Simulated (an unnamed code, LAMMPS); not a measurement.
# A frame of liquid 54SiO2-18Na2O-14BaO-14ZnO (mol %) from 2500 K, run at 600 K (76 atoms): a short ab initio trajectory, part 2 of 3

Aim: follow a frame of liquid 54SiO2-18Na2O-14BaO-14ZnO (mol %) from 2500 K, run at 600 K (76 atoms) for a short time with forces from DFT, then look at structure and electrons in the last frame.

unnamed code; Kohn-Sham DFT, PBEsol, PAW (set soft_2), plane waves.

The cell: 15 Si, 10 Na, 4 Ba, 4 Zn and 43 O. The network of bonds at the start is that of the classical potential that made the cell. The cell was made at 2500 K but the dynamics is set to 600 K: the trajectory isn't one at 2500 K. The Brillouin zone is sampled at Γ only, in a cell whose shortest periodic width is 10 Å. No spin–orbit coupling is included.

So far. Step 3 (Dynamics started at 600 K): Mean square displacement from the first frame to the last: Si 0.21 Å², Na 0.96 Å², Ba 0.22 Å², Zn 0.54 Å², O 0.50 Å².

## 3. Dynamics started at 600 K (continued)

The mean square displacement by time lag:

```
time lag (fs)  Ba (Å²)  Na (Å²)  O (Å²)  Si (Å²)  Zn (Å²)
          1.0   1.3e-5   9.6e-5  1.8e-4   1.1e-4   3.5e-5
         12.0  0.00184   0.0137  0.0220   0.0128  0.00501
         18.0  0.00411   0.0303  0.0424   0.0232   0.0110
         29.0   0.0104   0.0746  0.0791   0.0373   0.0268
         41.0   0.0199    0.137   0.120   0.0501   0.0491
         52.0   0.0305    0.200   0.160   0.0643   0.0725
         58.0   0.0368    0.234   0.178   0.0716   0.0861
         70.0   0.0504    0.298   0.206   0.0858    0.115
         81.0   0.0633    0.349   0.232    0.101    0.144
         87.0   0.0704    0.374   0.246    0.109    0.159
         98.0   0.0834    0.416   0.269    0.121    0.189
        110.0   0.0972    0.460   0.287    0.133    0.220
        121.0    0.109    0.502   0.303    0.146    0.248
        127.0    0.116    0.526   0.310    0.151    0.264
        139.0    0.128    0.578   0.321    0.160    0.294
```

Over the second half of 277 fs the temperature averages 867 K, falling from about 987 to 732 K (means over the first and last quarter of that half). The conserved energy stays within 0.83 meV/atom, peak to peak. From first frame to last Na has the largest mean square displacement, 0.96 Å² at the end; the farthest move is 1.83 Å. The mean temperature of 867 K lies well off the 600 K of the input, so the thermostat hasn't yet brought the run to equilibrium. The run spans 0.28 ps, too short for its means to be equilibrium values.

## 4. Local order late in the run

The g(r) is a mean over the second half; what follows it is taken at the last frame.

Density 3.23 g/cm³, 14.54 Å³ an atom.

Mean of 14 frames. g(r), total and by pair (bins of 0.2 Å):

```
r (Å)  total   O-O   O-Si  O-Na  O-Ba  O-Zn  Si-Si
 1.40   0.03  0.00   0.13  0.00  0.00  0.00   0.00
 1.60   2.48  0.00  11.06  0.00  0.00  0.07   0.00
 1.80   0.98  0.00   3.69  0.00  0.00  2.58   0.00
 2.00   0.40  0.00   0.19  0.29  0.00  5.24   0.00
 2.20   0.43  0.05   0.00  2.08  0.04  1.68   0.00
 2.40   0.65  0.53   0.00  2.54  0.96  0.61   0.00
 2.60   1.46  2.92   0.00  1.86  2.77  0.20   0.00
 2.80   1.29  2.60   0.03  1.06  2.06  0.14   0.62
 3.00   0.87  0.88   0.17  0.94  1.50  0.38   2.33
 3.20   0.94  0.82   0.42  0.84  0.64  0.34   3.54
 3.40   0.89  0.81   0.72  0.72  1.02  0.74   0.69
 3.60   0.91  0.68   1.01  0.61  1.00  0.76   0.10
 3.80   1.04  0.73   1.23  0.78  1.08  1.15   0.43
 4.00   1.02  0.82   1.36  1.12  0.48  1.27   0.09
 4.20   1.08  0.78   1.64  1.08  0.88  1.18   0.46
 4.40   1.08  0.77   1.44  1.23  1.55  1.56   0.59
 4.60   1.04  1.06   0.97  1.31  1.00  1.21   0.93
 4.80   1.03  1.06   0.86  1.25  1.24  1.04   1.08
 5.00   1.02  1.25   0.74  1.08  1.46  0.79   0.98
```

Bonds by pair of elements; cutoffs follow the first minimum of g(r), held within bounds set by covalent radii, and pairs that aren't listed don't count as bonded:

```
pair A-B  cutoff (Å)  bonds  mean length (Å)  spread (Å)  shortest (Å)  B about A  A about B
    O-Si        2.16     61             1.66       0.076          1.53       1.42       4.07
    O-Na        3.09     54             2.60       0.269          2.15       1.26        5.4
    O-Ba        3.29     24             2.78       0.191          2.51      0.558          6
    O-Zn         2.5     16             2.00       0.157          1.80      0.372          4
```

The cutoff for O-Ba falls short of the minimum of g(r), so counts run low and odd coordinations can be artefacts.

How many atoms have how many bonded neighbours:

```
element  mean  2   3   4  5  6  7
     Ba     6  0   0   0  1  2  1
     Na   5.4  0   0   1  5  3  1
      O  3.60  2  18  19  3  1  0
     Si  4.07  0   0  14  1  0  0
     Zn     4  0   0   4  0  0  0
```

Bond angles (no mean is given where the spread exceeds 20°):

```
  angle  count  mean (°)  spread (°)
 O-Na-O    122         -           -
 O-Si-O     94       109         9.5
Na-O-Si     68         -           -
 O-Ba-O     61         -           -
Ba-O-Si     33       111        17.4
```

Oxygen atoms by the number of network formers (Si, P, Ge, B, Al, As, Ga) bound to them:

```
network formers bound to O  O atoms  per cent
                         0        0         0
                         1       25      58.1
                         2       18      41.9
```

Network units: each former by its oxygen neighbours and how many of them bridge to another former:

```
former  O neighbours  bridging O  atoms
    Si             4           1      3
    Si             4           2      4
    Si             4           3      7
    Si             5           4      1
```

Bond length by coordination (bonds to H left out):

```
element  coordination  atoms  mean bond length (Å)
     Ba             5      1                  2.69
     Ba             6      2                  2.81
     Ba             7      1                  2.79
     Na             4      1                  2.46
     Na             5      5                  2.56
     Na             6      3                  2.63
     Na             7      1                  2.69
      O             2      2                  1.67
      O             3     18                  2.08
      O             4     19                  2.23
      O             5      3                  2.44
      O             6      1                  2.57
     Si             4     14                  1.65
     Si             5      1                  1.78
```

Rings of the network by King's shortest-path rule, up to 12 atoms, one path for each pair of neighbours; H, halogens, alkali and alkaline-earth atoms are left out, and the last column divides by all other atoms, bonded or not:

```
ring size (atoms)  rings  per network atom
                4      1             0.016
                6      1             0.016
                8      4             0.065
               10      4             0.065
               12      7             0.113
```

For some of the pairs, g(r) has its first main peak near 2.7 Å (O-O), 1.7 Å (O-Si), 2.3 Å (O-Na), 2.6 Å (O-Ba), 2.0 Å (O-Zn) and 3.2 Å (Si-Si). Counting bonds to Si alone, not to Zn, 42 % of the oxygens join two of these atoms and 58 % one. The commonest Si unit has 4 oxygens, 3 of them shared with other formers (7 of 15 atoms). Rings of 12 atoms are the most common (41 % of those counted); sizes run from 4 to 12, where the search stops.

## 5. Single point at the last frame

The last frame is solved again with fuller output, to read the electronic structure of a thermally displaced geometry.

input.yaml

```yaml
crystal:
  lattice:
    - [10.3383, 0.0, 0.0]
    - [0.0, 10.3383, 0.0]
    - [0.0, 0.0, 10.3383]
  atoms:
    - { symbol: Si, position: [0.76624, 0.00424, 0.09119] }
    - { symbol: Si, position: [0.48534, 0.14236, 0.12401] }
    - { symbol: Si, position: [0.76621, 0.961, 0.82611] }
    - { symbol: Si, position: [0.39684, 0.62405, 0.07276] }
    - { symbol: Si, position: [0.96728, 0.60435, 0.54248] }
    - { symbol: Si, position: [0.28252, 0.90248, 0.08535] }
    - { symbol: Si, position: [0.52661, 0.10608, 0.41099] }
    - { symbol: Si, position: [0.44511, 0.94317, 0.83362] }
    - { symbol: Si, position: [0.30706, 0.48192, 0.82003] }
    - { symbol: Si, position: [0.92589, 0.46524, 0.0734] }
    - { symbol: Si, position: [0.90167, 0.38461, 0.75622] }
    - { symbol: Si, position: [0.05577, 0.89673, 0.54409] }
    - { symbol: Si, position: [0.67709, 0.59847, 0.45404] }
    - { symbol: Si, position: [0.25034, 0.00236, 0.37077] }
    - { symbol: Si, position: [0.9162, 0.12736, 0.65293] }
    - { symbol: Na, position: [0.27093, 0.30681, 0.24363] }
    - { symbol: Na, position: [0.64902, 0.86597, 0.54687] }
    - { symbol: Na, position: [0.55694, 0.4875, 0.24061] }
    - { symbol: Na, position: [0.7989, 0.32654, 0.31094] }
    - { symbol: Na, position: [0.69766, 0.29466, 0.96569] }
    - { symbol: Na, position: [0.99031, 0.86667, 0.19446] }
    - { symbol: Na, position: [0.32428, 0.10687, 0.6191] }
    - { symbol: Na, position: [0.04299, 0.30448, 0.41711] }
    - { symbol: Na, position: [0.13575, 0.57606, 0.2211] }
    - { symbol: Na, position: [0.5377, 0.83652, 0.23416] }
    - { symbol: Ba, position: [0.3298, 0.68527, 0.5571] }
    - { symbol: Ba, position: [0.07245, 0.17971, 0.96776] }
    - { symbol: Ba, position: [0.60383, 0.66296, 0.81366] }
    - { symbol: Ba, position: [0.06386, 0.73069, 0.84846] }
    - { symbol: Zn, position: [0.84899, 0.05379, 0.37181] }
    - { symbol: Zn, position: [0.57883, 0.36496, 0.60329] }
    - { symbol: Zn, position: [0.4088, 0.264, 0.88468] }
    - { symbol: Zn, position: [0.74477, 0.66384, 0.13415] }
    - { symbol: O, position: [0.20956, 0.55367, 0.73096] }
    - { symbol: O, position: [0.22381, 0.90364, 0.25481] }
    - { symbol: O, position: [0.57283, 0.65966, 0.55983] }
    - { symbol: O, position: [0.18622, 0.13928, 0.36244] }
    - { symbol: O, position: [0.65745, 0.02952, 0.38949] }
    - { symbol: O, position: [0.35266, 0.51606, 0.17922] }
    - { symbol: O, position: [0.97208, 0.23414, 0.74295] }
    - { symbol: O, position: [0.81716, 0.64692, 0.53248] }
    - { symbol: O, position: [0.0283, 0.38278, 0.15623] }
    - { symbol: O, position: [0.61313, 0.04649, 0.10171] }
    - { symbol: O, position: [0.03608, 0.54265, 0.41953] }
    - { symbol: O, position: [0.9674, 0.49255, 0.66366] }
    - { symbol: O, position: [0.25234, 0.34461, 0.88062] }
    - { symbol: O, position: [0.343, 0.07715, 0.11078] }
    - { symbol: O, position: [0.40599, 0.00166, 0.41604] }
    - { symbol: O, position: [0.77791, 0.06231, 0.7044] }
    - { symbol: O, position: [0.67115, 0.443, 0.47731] }
    - { symbol: O, position: [0.48142, 0.19333, 0.28016] }
    - { symbol: O, position: [0.347, 0.60016, 0.92382] }
    - { symbol: O, position: [0.85657, 0.09517, 0.18599] }
    - { symbol: O, position: [0.46817, 0.44132, 0.75178] }
    - { symbol: O, position: [0.02903, 0.00734, 0.66181] }
    - { symbol: O, position: [0.60465, 0.93483, 0.85425] }
    - { symbol: O, position: [0.42157, 0.84729, 0.71277] }
    - { symbol: O, position: [0.38749, 0.88238, 0.96424] }
    - { symbol: O, position: [0.55904, 0.63391, 0.06129] }
    - { symbol: O, position: [0.94674, 0.91818, 0.43334] }
    - { symbol: O, position: [0.15037, 0.91171, 0.99937] }
    - { symbol: O, position: [0.82507, 0.04456, 0.94834] }
    - { symbol: O, position: [0.96085, 0.41885, 0.91033] }
    - { symbol: O, position: [0.19943, 0.90985, 0.49659] }
    - { symbol: O, position: [0.74379, 0.37835, 0.75657] }
    - { symbol: O, position: [0.82997, 0.81853, 0.78915] }
    - { symbol: O, position: [0.53231, 0.18453, 0.55804] }
    - { symbol: O, position: [0.77915, 0.42045, 0.1246] }
    - { symbol: O, position: [0.34916, 0.75048, 0.14775] }
    - { symbol: O, position: [0.92606, 0.6228, 0.08871] }
    - { symbol: O, position: [0.50411, 0.2683, 0.04187] }
    - { symbol: O, position: [0.89235, 0.18403, 0.51041] }
    - { symbol: O, position: [0.38573, 0.09715, 0.82597] }
    - { symbol: O, position: [0.66729, 0.6474, 0.31485] }
    - { symbol: O, position: [0.77927, 0.85438, 0.10616] }
    - { symbol: O, position: [0.04152, 0.74625, 0.59865] }
kpoints:
  mp_grid: { grid: [1, 1, 1] }
hamiltonian:
  xc: pbesol
scf:
  occupations: { method: fermi_dirac, width: 0.025 }
output:
  forces: true
  stress: true
  populations: true
  dos:
    method: { smearing: { sigma: 0.08 } }
    de: 0.1
    projected: { site_lists: { Ba: [Ba], Na: [Na], O: [O], Si: [Si], Zn: [Zn] } }
  eigenvalues: true
  write_density: true
  write_potential: true
  volumetric_format: npy
```

Command:

```sh
> dft run input.yaml --threads 4 --pin off --max-ram 8192MiB --backend cpu --events-out ev --progress --plain --runs-dir out
```

Numbers of over 12 decimals in the logs are rounded to 6 here.

The log of the run:

```text
[...]
Crystal: 76 atoms, lattice volume = 1104.962 Å³
Basis set: ecut = 420 eV, 21631 PW (Γ), exchange–correlation on 144×144×144 points (8 copies of the dense FFT grid, shifted against one another)
Bands: 324, of which v1, the nominal top of the filled ones, is band 248 counted from 1 (247 counted from 0)
Symmetry: 1 space group operations
[...]
k-points: 1
[...]
SCF iter   1: F=—  HF=-84845.133717 eV  |F-HF|=—  |Δ(HF+E_count)|=         —  Δρ=1.14e-2  dr2=1.18e0  ethr=1.77e-3  ⟨swp⟩=6.0  Hψ=1445  notcnv=0  defer=54
[...]
SCF iter  10: F=-84844.808163 eV  HF=-84844.808163 eV  |F-HF|=1.13e-7  |Δ(HF+E_count)|=   9.57e-7  Δρ=2.71e-6  dr2=9.59e-8  ethr=2.02e-11  ⟨swp⟩=21.0  Hψ=3093  notcnv=0
SCF 1 converged in 10 iterations: F = -84844.808163 eV  dr2 = 9.59e-8
[...]
SCF converged after 10 iterations
Free energy (F): -84844.808163 eV
[...]
Internal energy: -84844.808163 eV  (E = F + TS)
E sigma→0 (E₀):  -84844.808163 eV
Fermi energy:    5.743445 eV
[...]
--- Forces (eV/Å), atoms counted from 1 ---
  atom   1  Si    -0.18588227     1.47236224     1.68200456
  atom   2  Si     0.55297375    -0.92450545     1.48447812
  atom   3  Si    -1.25075468    -2.52562068    -1.22402166
  atom   4  Si     2.15586887    -1.88470773     1.27786811
  atom   5  Si    -0.26711417    -0.50038121     0.27487888
  atom   6  Si     0.57205216     0.39447899     0.91295927
  atom   7  Si     0.12897788     2.41094464     1.85237865
  atom   8  Si    -0.34895532     2.22137305    -0.03264643
  atom   9  Si     2.38363542    -1.30729896     0.09814700
  atom  10  Si    -1.78207359    -1.52079185    -0.00304448
  atom  11  Si    -1.27859993     1.08743652     1.92451911
  atom  12  Si    -4.46181333     0.51621920    -0.00133767
  atom  13  Si     1.28269132    -0.48854562     5.84016701
  atom  14  Si     0.35832827    -0.16707476    -0.31062162
[...]
atom  75  O     -0.03726929    -1.64252379     0.68187172
  atom  76  O      0.31824631    -0.82852438    -0.21099184
  max |Σ_I F_I| component: 1.97e-4 eV/Å
--- Stress (GPa, compression-positive) ---
       -2.755694      -0.257891       0.989647
       -0.257892      -2.743928      -0.915797
        0.989647      -0.915797      -0.862756
  P = ⅓ Tr σ = -2.1208 GPa (-21.208 kbar)
--- Band table (eV) ---
[...]
--- Löwdin populations: 76 sites ---
  site symbol       q [e]
     0     Si      2.4105
     1     Si      2.3995
     2     Si      2.4202
[...]
75      O      6.8432
  spilling = 0.011149 (of n_electrons = 496.000000)
```

Wall time 14 s (4 threads of Arm Neoverse V2, shared host); peak memory 1.4 GiB.

Read from the output:

```yaml
free_energy: -84844.8082 eV
free_energy_per_atom: -1116.3791 eV/atom
scf_cycles: 10
pressure: -2.121 GPa
r_m_s_force_component: 1.102 eV/Å
longest_force: 5.999 eV/Å
fermi_energy: 5.743 eV
spacing_of_highest_filled_and_lowest_empty_level: 2.894 eV
spilling_of_the_projection: 0.01115
```

Length of the force by element:

```
element  coordination  atoms  mean length of the force (eV/Å)  spread   least  most
     Ba           all      4                            0.701   0.404  0.0723  1.11
     Na           all     10                            0.469   0.302   0.220  1.29
      O           all     43                             1.44   0.837   0.207  3.58
     Si           all     15                             2.72    1.46   0.503  6.00
     Zn           all      4                             1.26   0.651   0.342  2.12
```

Löwdin charges by element (they lack the spilled electrons, 0.073 e an atom on average):

```
element  coordination  atoms  mean charge (e)  spread  least    most
     Ba           all      4             1.84  0.0067   1.83    1.85
     Na           all     10            0.782  0.0101  0.767   0.800
      O           all     43           -0.912  0.0888  -1.06  -0.766
     Si           all     15             1.57  0.0494   1.46    1.65
     Zn           all      4             1.49  0.0115   1.47    1.51
```

(Continued in part 3 of 3.)

[Logs are printed without paths, hosts, clocks, repeated set-up lines and the standing remarks that a program may print on its own settings, such as how far it seeks lower states.]

[Hosts, paths, dates, database ids (printed as entryN), source tags and the programs' standing remarks are cut or masked in the printed files.]
